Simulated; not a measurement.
```
! title: How settings change the result for h-BP hexagonal flake, H-capped, N on P sites (36 atoms)
! method: Kohn-Sham DFT, PBE, PAW (set soft_2), plane waves (and 3 further levels or steps)
! program: unnamed code
! settings of one run: cutoff 420 eV, 1×1×1 k-mesh, Gaussian occupations, smearing width 0.05 eV
! cost: 8 runs, 6.4 min in all on 4 threads of Arm Neoverse V2, shared host (the runs of this entry)
! notes: The program’s warnings: xc potential rough in thin density. At 36 atoms the run with support functions medium takes roughly 5.4 times the time of plane waves (whose run also made extra analyses, so the like-for-like ratio is larger), in 14 SCF cycles against 11. The highest filled and lowest empty levels differ by 2.10 eV (at Γ alone); a semilocal functional tends to put such gaps too low. The geometry was built by rule, was displaced at random and isn’t relaxed at this level: its force components are 1.6 eV/Å r.m.s. Beside vacuum, support functions can miss their usual error bounds without a warning. [rest of the remark cut]
! free energy per atom: -267.5230 eV/atom
! r.m.s. force component: 1.601 eV/Å
! spacing of highest filled and lowest empty level: 2.096 eV
! wall time of the 8 DFT runs: 6.4 min
CELL_PARAMETERS angstrom
22.08951 0.00000 0.00000
0.00000 21.87647 0.00000
0.00000 0.00000 10.00000
ATOMIC_POSITIONS crystal
B 0.28154 0.46315 0.49957
N 0.28142 0.54656 0.50271
B 0.35594 0.33718 0.50020
P 0.42683 0.29491 0.50311
B 0.42786 0.46353 0.49895
P 0.35513 0.42070 0.50007
B 0.35489 0.59001 0.49923
P 0.42697 0.54767 0.49750
B 0.42719 0.71769 0.49917
P 0.35522 0.67557 0.50056
B 0.50022 0.33567 0.49853
N 0.57440 0.29302 0.50145
B 0.57249 0.46258 0.50185
P 0.49869 0.41997 0.50181
B 0.49962 0.59078 0.49653
P 0.57173 0.54776 0.50062
B 0.57373 0.71745 0.50192
P 0.50103 0.67390 0.50457
B 0.64707 0.33669 0.50124
B 0.71816 0.46276 0.50327
N 0.64638 0.41994 0.49912
B 0.64557 0.58941 0.50466
P 0.71839 0.54741 0.50081
N 0.64544 0.67466 0.50065
H 0.23411 0.43446 0.50264
H 0.22727 0.57855 0.50168
H 0.30855 0.30904 0.50321
H 0.42728 0.22658 0.50014
H 0.42769 0.77036 0.49918
H 0.29789 0.70749 0.49668
H 0.57340 0.22877 0.50112
H 0.57395 0.77153 0.49995
H 0.69081 0.30915 0.49949
H 0.76488 0.43540 0.49816
H 0.77489 0.58038 0.50338
H 0.70068 0.70695 0.49913
```

[Logs are printed without paths, hosts, clocks, repeated set-up lines and the standing remarks that a program may print on its own settings, such as how far it seeks lower states.]

[Hosts, paths, dates, database ids (printed as entryN), source tags and the programs' standing remarks are cut or masked in the printed files.]
